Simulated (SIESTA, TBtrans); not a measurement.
# Green-function transport: hexatrienedithiolate between adatoms on two Ag(111) faces, 3 x 3 cell, part 2 of 3

Which level of theory is enough for the transmission of hexatrienedithiolate between adatoms on two Ag(111) faces, 3 x 3 cell? The current runs along the third cell vector; the first and last atoms are layers of the leads.

SIESTA 5.4.2 and TBtrans 5.4.2; PBE, numerical atomic orbitals (DZP), PseudoDojo norm-conserving files converted to PSML; other levels are named step by step (the session's first sound run).

So far. Step 2 (The electrode): SIESTA lists orbital radii in bohr. The longest on the lead's atoms, 6.90 bohr, is 3.65 Å, so two such orbitals overlap up to 7.30 Å; the nearest atoms of layers two apart are 9.73 Å apart. The projectors of the pseudopotentials let the Hamiltonian reach a little farther than the overlap.

## Step 3: The junction at zero bias, case PBE, DZP

This step: PBE, numerical atomic orbitals (DZP), PseudoDojo norm-conserving files converted to PSML; periodic run of the junction (SIESTA 5.4.2).

The junction runs as a periodic cell, and its Hamiltonian is saved for the transmission.

DEV.fdf reads:

```
SystemLabel DEV
NumberOfAtoms 88
NumberOfSpecies 4
%block ChemicalSpeciesLabel
  1 47 Ag
  2 16 S
  3 6 C
  4 1 H
%endblock ChemicalSpeciesLabel
LatticeConstant 1.0 Ang
%block LatticeVectors
  8.803479 0.000000 0.000000
  4.401740 7.624037 0.000000
  0.000000 0.000000 33.175989
%endblock LatticeVectors
AtomicCoordinatesFormat Ang
%block AtomicCoordinatesAndAtomicSpecies
  0.000000 0.000000 1.198002 1
  1.467247 2.541346 1.198002 1
  2.934493 5.082691 1.198002 1
  2.934493 0.000000 1.198002 1
  4.401740 2.541346 1.198002 1
  5.868986 5.082691 1.198002 1
  5.868986 0.000000 1.198002 1
  7.336233 2.541346 1.198002 1
  8.803479 5.082691 1.198002 1
  1.467247 0.847115 3.594005 1
  2.934493 3.388461 3.594005 1
  4.401740 5.929806 3.594005 1
  4.401740 0.847115 3.594005 1
  5.868986 3.388461 3.594005 1
  7.336233 5.929806 3.594005 1
  7.336233 0.847115 3.594005 1
  8.803479 3.388461 3.594005 1
  10.270726 5.929806 3.594005 1
  2.934493 1.694230 5.990009 1
  4.401740 4.235576 5.990009 1
  5.868986 6.776922 5.990009 1
  5.868986 1.694230 5.990009 1
  7.336233 4.235576 5.990009 1
  8.803479 6.776922 5.990009 1
  8.803479 1.694230 5.990009 1
  10.270726 4.235576 5.990009 1
  11.737973 6.776922 5.990009 1
  4.401740 2.541346 8.146412 1
  2.949859 1.703053 9.919202 2
  2.945930 1.700781 11.648853 3
  4.762160 2.749425 11.890685 4
  2.101844 1.213425 12.128580 4
  3.919906 2.263129 12.378030 3
  3.914988 2.260285 13.825695 3
  5.729361 3.307855 14.065973 4
  3.074149 1.774805 14.318008 4
  4.888522 2.822375 14.558286 3
  4.883604 2.819528 16.005951 3
  6.701671 3.869220 16.255406 4
  4.041348 2.333232 16.493294 4
  5.857582 3.381868 16.735131 3
  5.853653 3.379587 18.464781 2
  4.401740 2.541346 20.237569 1
  1.467247 0.847115 22.393972 1
  2.934493 3.388461 22.393972 1
  4.401740 5.929806 22.393972 1
  4.401740 0.847115 22.393972 1
  5.868986 3.388461 22.393972 1
  7.336233 5.929806 22.393972 1
  7.336233 0.847115 22.393972 1
  8.803479 3.388461 22.393972 1
  10.270726 5.929806 22.393972 1
  2.934493 1.694230 24.789976 1
  4.401740 4.235576 24.789976 1
  5.868986 6.776922 24.789976 1
  5.868986 1.694230 24.789976 1
  7.336233 4.235576 24.789976 1
  8.803479 6.776922 24.789976 1
  8.803479 1.694230 24.789976 1
  10.270726 4.235576 24.789976 1
  11.737973 6.776922 24.789976 1
  0.000000 0.000000 27.185980 1
  1.467247 2.541346 27.185980 1
  2.934493 5.082691 27.185980 1
  2.934493 0.000000 27.185980 1
  4.401740 2.541346 27.185980 1
  5.868986 5.082691 27.185980 1
  5.868986 0.000000 27.185980 1
  7.336233 2.541346 27.185980 1
  8.803479 5.082691 27.185980 1
  1.467247 0.847115 29.581983 1
  2.934493 3.388461 29.581983 1
  4.401740 5.929806 29.581983 1
  4.401740 0.847115 29.581983 1
  5.868986 3.388461 29.581983 1
  7.336233 5.929806 29.581983 1
  7.336233 0.847115 29.581983 1
  8.803479 3.388461 29.581983 1
  10.270726 5.929806 29.581983 1
  2.934493 1.694230 31.977987 1
  4.401740 4.235576 31.977987 1
  5.868986 6.776922 31.977987 1
  5.868986 1.694230 31.977987 1
  7.336233 4.235576 31.977987 1
  8.803479 6.776922 31.977987 1
  8.803479 1.694230 31.977987 1
  10.270726 4.235576 31.977987 1
  11.737973 6.776922 31.977987 1
%endblock AtomicCoordinatesAndAtomicSpecies
XC.Functional GGA
XC.Authors PBE
PAO.BasisSize DZP
PAO.EnergyShift 0.01 Ry
PAO.SplitNorm 0.15
Mesh.Cutoff 300 Ry
ElectronicTemperature 300 K
Spin non-polarized
MaxSCFIterations 200
SCF.MustConverge true
SCF.DM.Tolerance 0.0001
SCF.H.Tolerance 0.001 eV
SCF.Mixer.Method Pulay
SCF.Mixer.Weight 0.05
SCF.Mixer.History 10
WriteMullikenPop 1
%block kgrid.MonkhorstPack
  4 0 0 0.0
  0 4 0 0.0
  0 0 2 0.0
%endblock kgrid.MonkhorstPack
%block TS.Elecs
  Left
  Right
%endblock TS.Elecs
%block TS.Elec.Left
  HS ELEC.TSHS
  chemical-potential Left
  semi-inf-direction -A3
  electrode-position 1
  bulk false
  Eta 0.0001 eV
  Out-of-core true
  tbt.Out-of-core false
%endblock TS.Elec.Left
%block TS.Elec.Right
  HS ELEC.TSHS
  chemical-potential Right
  semi-inf-direction +A3
  electrode-position end -1
  bulk false
  Eta 0.0001 eV
  Out-of-core true
  tbt.Out-of-core false
%endblock TS.Elec.Right
%block TS.ChemPots
  Left
  Right
%endblock TS.ChemPots
%block TS.ChemPot.Left
  mu V/2
  contour.eq
    begin
      C-Left
      T-Left
    end
%endblock TS.ChemPot.Left
%block TS.Contour.C-Left
  part circle
  from -110.0 eV + V/2 to -10 kT + V/2
  points 40
  method g-legendre
%endblock TS.Contour.C-Left
%block TS.Contour.T-Left
  part tail
  from prev to inf
  points 10
  method g-fermi
%endblock TS.Contour.T-Left
%block TS.ChemPot.Right
  mu -V/2
  contour.eq
    begin
      C-Right
      T-Right
    end
%endblock TS.ChemPot.Right
%block TS.Contour.C-Right
  part circle
  from -110.0 eV - V/2 to -10 kT - V/2
  points 40
  method g-legendre
%endblock TS.Contour.C-Right
%block TS.Contour.T-Right
  part tail
  from prev to inf
  points 10
  method g-fermi
%endblock TS.Contour.T-Right
TS.Elecs.Neglect.Principal true
TS.Contours.Eq.Pole 2.5 eV
%block TS.Contours.nEq
  neq
%endblock TS.Contours.nEq
%block TS.Contour.nEq.neq
  part line
  from -|V|/2 - 5 kT to |V|/2 + 5 kT
  delta 0.02 eV
  method mid-rule
%endblock TS.Contour.nEq.neq
SaveElectrostaticPotential true
DM.UseSaveDM true
SolutionMethod diagon
TS.HS.Save true
```

On the command line:

```sh
OMP_NUM_THREADS=1 mpirun -n 4 siesta DEV.fdf > dzp.scf0.out
```

The log of the run:

```text
[set-up: chosen lines alone; mixer, timer, moment and ruler lines and repeats of a warning are left out throughout]
                           *  WELCOME TO SIESTA  *
reinit: Reading from file DEV.fdf
reinit: System Label: DEV
Semicore shell(s) with  8 electrons included in the valence for Ag
# WARNING: This information might be incomplete!
siesta: System type = bulk
initatomlists: Number of atoms, orbitals, and projectors:     88  1540  1446
redata: Spin configuration                          = none
redata: Mesh Cutoff                                 =   300.0000 Ry
redata: Max. number of SCF Iter                     =      200
Total number of electrons:  1448.000000
siesta: k-grid: Number of k-points = 23
Attempting to read DM from file... Failed...
InitMesh: MESH = 80 x 80 x 360 = 2304000
InitMesh: Mesh cutoff (required, used) =   300.000   304.307 Ry
[...]
iscf     Eharris(eV)        E_KS(eV)     FreeEng(eV)     dDmax    Ef(eV) dHmax(eV)
   scf:    1  -310723.170953  -312747.810998  -312747.876071  1.914440 -0.710247 96.178585
   scf:    2  -307935.261973  -311988.691793  -311988.814090  1.218743 -2.036035132.804966
   scf:    3  -312911.407460  -313460.519248  -313460.653793  1.041597 -1.766478 35.357033
   scf:    4  -313680.138197  -313583.104848  -313583.222019  0.215169 -2.226409 18.255068
   scf:    5  -313733.734536  -313689.827412  -313689.902651  0.389960 -2.937968 12.260210
   scf:    6  -313739.312437  -313719.479220  -313719.565240  0.241610 -3.127740 10.986340
   scf:    7  -313733.639897  -313727.955003  -313728.046170  0.056082 -3.000168  5.397046
   scf:    8  -313711.106673  -313726.085290  -313726.173361  0.312116 -2.938058  8.370261
   scf:    9  -313710.294596  -313726.966245  -313727.050864  0.330038 -3.046161  7.245152
   scf:   10  -313707.208509  -313726.190472  -313726.274817  0.344142 -2.906469  8.841283
   scf:   11  -313726.730206  -313726.468675  -313726.553358  0.006003 -2.906206  8.496260
   scf:   12  -313732.086770  -313729.680562  -313729.768532  0.055269 -2.964831  4.835421
   scf:   13  -313731.804690  -313731.328123  -313731.423833  0.097275 -2.980812  0.826559
   scf:   14  -313731.112451  -313731.319880  -313731.415902  0.041188 -2.981069  0.873411
   scf:   15  -313731.319516  -313731.320099  -313731.416329  0.003297 -2.983363  0.881636
   scf:   16  -313731.393712  -313731.378946  -313731.475094  0.019251 -2.982135  0.131896
   scf:   17  -313731.373781  -313731.377090  -313731.473175  0.003781 -2.984578  0.243587
   scf:   18  -313731.205786  -313731.333403  -313731.428724  0.025318 -2.984733  0.827562
   scf:   19  -313731.334867  -313731.334147  -313731.429376  0.001705 -2.986593  0.816832
   scf:   20  -313731.398489  -313731.374375  -313731.469963  0.011771 -2.988295  0.346128
   scf:   21  -313731.380622  -313731.377688  -313731.473305  0.001776 -2.988674  0.272968
   scf:   22  -313731.385045  -313731.382782  -313731.478487  0.004933 -2.989723  0.076659
   scf:   23  -313731.383510  -313731.383287  -313731.478981  0.001854 -2.991545  0.014263
   scf:   24  -313731.383349  -313731.383331  -313731.479014  0.000588 -2.992085  0.005326
   scf:   25  -313731.383429  -313731.383390  -313731.479014  0.000672 -2.993224  0.014148
   scf:   26  -313731.383397  -313731.383400  -313731.479026  0.000339 -2.993352  0.002206
   scf:   27  -313731.383410  -313731.383405  -313731.479027  0.000094 -2.993432  0.001577
   scf:   28  -313731.383412  -313731.383409  -313731.479028  0.000093 -2.993519  0.001519
   scf:   29  -313731.383412  -313731.383410  -313731.479028  0.000080 -2.993645  0.001574
   scf:   30  -313731.383411  -313731.383410  -313731.479028  0.000011 -2.993648  0.001111
   scf:   31  -313731.383409  -313731.383410  -313731.479028  0.000021 -2.993622  0.000480
SCF Convergence by DM+H criterion
max |DM_out - DM_in|         :     0.0000209922
max |H_out - H_in|      (eV) :     0.0004800286
SCF cycle converged after 31 iterations
[...]
siesta: E_KS(eV) =          -313731.3834
[...]
Max    3.033452    constrained
[...]
[... cut ...]
[...]
siesta: Final energy (eV):
siesta:  Band Struct. =  -46146.142719
siesta:       Kinetic =  107648.106060
siesta:       Hartree = 1166184.152867
siesta:         Edftu =       0.000000
siesta:       Eso     =       0.000000
siesta:    Ext. field =       0.000000
siesta:         Exch. =  -44593.415356
siesta:         Corr. =   -2593.251416
siesta:     Bulk bias =       0.000000
siesta:   Exch.-corr. =  -47186.666772
siesta:  Ion-electron =-2446539.020455
siesta:       Ion-ion =  906162.044890
siesta:       Ekinion =       0.000000
siesta: D3 dispersion =       0.000000
siesta:         Total = -313731.383410
siesta:         Fermi =      -2.993622
[...]
WARNING: BASIS_ENTHALPY and BASIS_HARRIS_ENTHALPY files are deprecated. They will be removed in future releases.
[...]
dhscf: Vacuum level (max, mean) =    1.438723    1.159018 eV
[...]
Job completed
Job completed
```

Elapsed: 54 min, on 4 MPI ranks of Arm Neoverse V1, shared host; peak memory 1.9 GiB.

This step gave:

| Property | Result |
| --- | --- |
| free energy | -313731.4790 eV |
| Fermi energy | -2.994 eV |
| orbitals | 1540 |

This run is periodic; the leads' self-energies come in only at the next step. The largest force on an atom between the electrode layers is 3.4 eV/Å, so this geometry lies far from its minimum at this level.

## Step 4: T(E) at 0 V, case PBE, DZP

This step: PBE, numerical atomic orbitals (DZP), PseudoDojo norm-conserving files converted to PSML; Hamiltonian of the periodic cell between leads' self-energies (TBtrans 5.4.2).

T(E) comes from the Green function of the saved Hamiltonian with both leads attached, energy by energy.

TBT.fdf reads:

```
TS.Voltage 0 eV
TBT.HS DEV.TSHS
%block TBT.k
  4 0 0 0.0
  0 4 0 0.0
  0 0 1 0.0
%endblock TBT.k
%block TBT.Contour.line
  from -1.02 eV to 1.02 eV
  delta 0.04 eV
  method mid-rule
%endblock TBT.Contour.line
TBT.T.Bulk true
TBT.DOS.Gf true
TBT.T.Eig 3
TBT.Elecs.Eta 0.0001 eV
%include DEV.fdf
```

On the command line:

```sh
OMP_NUM_THREADS=1 mpirun -n 4 tbtrans TBT.fdf > dzp.tbt0.out
```

The log of the run:

```text
[set-up: chosen lines alone; mixer, timer, moment and ruler lines and repeats of a warning are left out throughout]
                           *  WELCOME TO TBtrans  *
reinit: Reading from file TBT.fdf
reinit: System Label: DEV
tbt: Number of transport k-points = 10
tbt: Electronic temperature (reference)             =  300.0000 K
tbt: No applied bias
tbt:           >> Electrodes <<
tbt: >> Left
tbt:   Chemical shift                               =    0.000000 eV
tbt:   Electronic temperature                       =  300.000000 K
tbt:   Electrode self-energy imaginary Eta          =  0.1000E-03 eV
tbt: >> Right
tbt:   Chemical shift                               =    0.000000 eV
tbt:   Electronic temperature                       =  300.000000 K
tbt:   Electrode self-energy imaginary Eta          =  0.1000E-03 eV
ts:              >> TBtrans contour <<
 Left principal cell is perfect!
 Right principal cell is perfect!
Region (34): [A]-device
  [ 28 -- 61 ]
  [ 1 -- 27 ]
  [ 28 -- 33 ]
  [ 62 -- 88 ]
  [ 43 -- 61 ]
Region (3): [TRI] device region
tbt: [memory] sum of electrode and sparse: 59.446 MB
tbt: Estimated file size of DEV.TBT.nc: 3.022 MB
[...]
Currents (ensure entire Fermi function window):
Left -> Right, V [V] / I [A]:  0.00000     V /  0.00000     A
Left -> Right, V [V] / P [W]:  0.00000     V /  0.00000     W
```

It took 31 min on 4 MPI ranks; peak memory 0.68 GiB.

Numbers from this step:

```yaml
transmission_at_the_fermi_level: 0.9585
open_channels_of_the_lead: 7.685
conductance: 0.6174 G₀
```

One spin. Table of transmission by energy, zero at the Fermi level:

| energy (eV) | transmission |
| --- | --- |
| -1.000 | 0.140 |
| -0.960 | 0.0700 |
| -0.880 | 0.0294 |
| -0.840 | 0.0222 |
| -0.800 | 0.0179 |
| -0.720 | 0.0135 |
| -0.680 | 0.0124 |
| -0.640 | 0.0118 |
| -0.560 | 0.0115 |
| -0.520 | 0.0120 |
| -0.440 | 0.0143 |
| -0.400 | 0.0162 |
| -0.360 | 0.0195 |
| -0.280 | 0.0299 |
| -0.240 | 0.0395 |
| -0.200 | 0.0551 |
| -0.120 | 0.139 |
| -0.080 | 0.276 |
| -0.040 | 0.637 |
| 0.000 | 0.959 |
| 0.040 | 0.490 |
| 0.080 | 0.212 |
| 0.120 | 0.110 |
| 0.200 | 0.0445 |
| 0.240 | 0.0320 |
| 0.280 | 0.0266 |
| 0.360 | 0.0172 |
| 0.400 | 0.0134 |
| 0.440 | 0.0111 |
| 0.520 | 0.00827 |
| 0.560 | 0.00739 |
| 0.640 | 0.00620 |
| 0.680 | 0.00580 |
| 0.720 | 0.00548 |
| 0.800 | 0.00507 |
| 0.840 | 0.00496 |
| 0.880 | 0.00490 |
| 0.960 | 0.00494 |
| 1.000 | 0.00506 |

At the mean Fermi level; k in fractions of b1, b2. Transmission by k:

| k1 | k2 | weight | t |
| --- | --- | --- | --- |
| -0.25 | -7.67e-18 | 0.125 | 0.9964 |
| 0 | 0 | 0.0625 | 0.9894 |
| 0.5 | 1.53e-17 | 0.0625 | 0.8473 |
| -0.25 | 0.25 | 0.125 | 0.8589 |
| 0 | 0.25 | 0.125 | 0.9964 |
| 0.25 | 0.25 | 0.125 | 0.9952 |
| 0.5 | 0.25 | 0.125 | 0.9898 |
| -0.25 | 0.5 | 0.125 | 0.9898 |
| 0 | 0.5 | 0.0625 | 0.8473 |
| 0.5 | 0.5 | 0.0625 | 0.9991 |

One spin. Open channels of the lead against energy, zero at the Fermi level:

energy (eV), open channels of the lead and a bar from the least value:
```
   -1.000       5.69 
   -0.920       5.69 
   -0.880       5.69 
   -0.800       5.69 
   -0.720       5.69 
   -0.640       5.69 
   -0.600       5.69 
   -0.520       6.06 ######
   -0.440       6.81 #################
   -0.360       7.56 ############################
   -0.320       7.56 ############################
   -0.240       7.68 ##############################
   -0.160       7.68 ##############################
   -0.120       7.69 ##############################
   -0.040       7.69 ##############################
    0.000       7.69 ##############################
    0.040       7.69 ##############################
    0.120       7.69 ##############################
    0.160       7.69 ##############################
    0.240       7.69 ##############################
    0.320       7.31 ########################
    0.360       7.31 ########################
    0.440       7.31 ########################
    0.520       7.31 ########################
    0.600       7.31 ########################
    0.640       7.31 ########################
    0.720       7.31 ########################
    0.800       7.31 ########################
    0.880       7.31 ########################
    0.920       7.31 ########################
    1.000       7.31 ########################
```

Table of eigenchannel transmission by energy, zero at the Fermi level:

| energy (eV) | channel 1 | channel 2 |
| --- | --- | --- |
| -1.000 | 0.125 | 0.0159 |
| -0.920 | 0.0391 | 0.00350 |
| -0.880 | 0.0276 | 0.00185 |
| -0.800 | 0.0173 | 6.3e-4 |
| -0.720 | 0.0133 | 2.6e-4 |
| -0.640 | 0.0116 | 1.3e-4 |
| -0.600 | 0.0114 | 9.3e-5 |
| -0.520 | 0.0119 | 5.4e-5 |
| -0.440 | 0.0143 | 3.3e-5 |
| -0.360 | 0.0195 | 2.2e-5 |
| -0.320 | 0.0238 | 1.8e-5 |
| -0.240 | 0.0395 | 1.4e-5 |
| -0.160 | 0.0829 | 1.3e-5 |
| -0.120 | 0.139 | 1.0e-5 |
| -0.040 | 0.637 | 6.4e-6 |
| 0.000 | 0.959 | 5.8e-6 |
| 0.040 | 0.490 | 5.5e-6 |
| 0.120 | 0.110 | 5.8e-6 |
| 0.160 | 0.0665 | 6.1e-6 |
| 0.240 | 0.0320 | 7.2e-6 |
| 0.320 | 0.0227 | 1.1e-5 |
| 0.360 | 0.0172 | 1.0e-5 |
| 0.440 | 0.0110 | 8.8e-6 |
| 0.520 | 0.00826 | 8.6e-6 |
| 0.600 | 0.00671 | 8.9e-6 |
| 0.640 | 0.00619 | 9.2e-6 |
| 0.720 | 0.00547 | 9.9e-6 |
| 0.800 | 0.00506 | 1.1e-5 |
| 0.880 | 0.00488 | 1.2e-5 |
| 0.920 | 0.00487 | 1.3e-5 |
| 1.000 | 0.00505 | 1.5e-5 |

The conductance is 0.617 G0. That is a thermal mean; T at the Fermi level itself gives 0.959 G0, and T(E) is not smooth near it. At the Fermi level one eigenchannel carries it, with T = 0.96 (means over the transverse mesh). By hand: With G0 = 2e²/h = 77.48 µS, G = 0.617 × 77.48 µS = 47.8 µS, a resistance of 20.9 kΩ a cell.

(Part 2 of 3 ends here.)

[Logs are printed without paths, hosts, clocks, repeated set-up lines and the standing remarks that a program may print on its own settings, such as how far it seeks lower states.]

[Hosts, paths, dates, database ids (printed as entryN), source tags and the programs' standing remarks are cut or masked in the printed files.]

[The hand estimate by Mott's formula is printed only where it lies within 25 % of the full integral.]
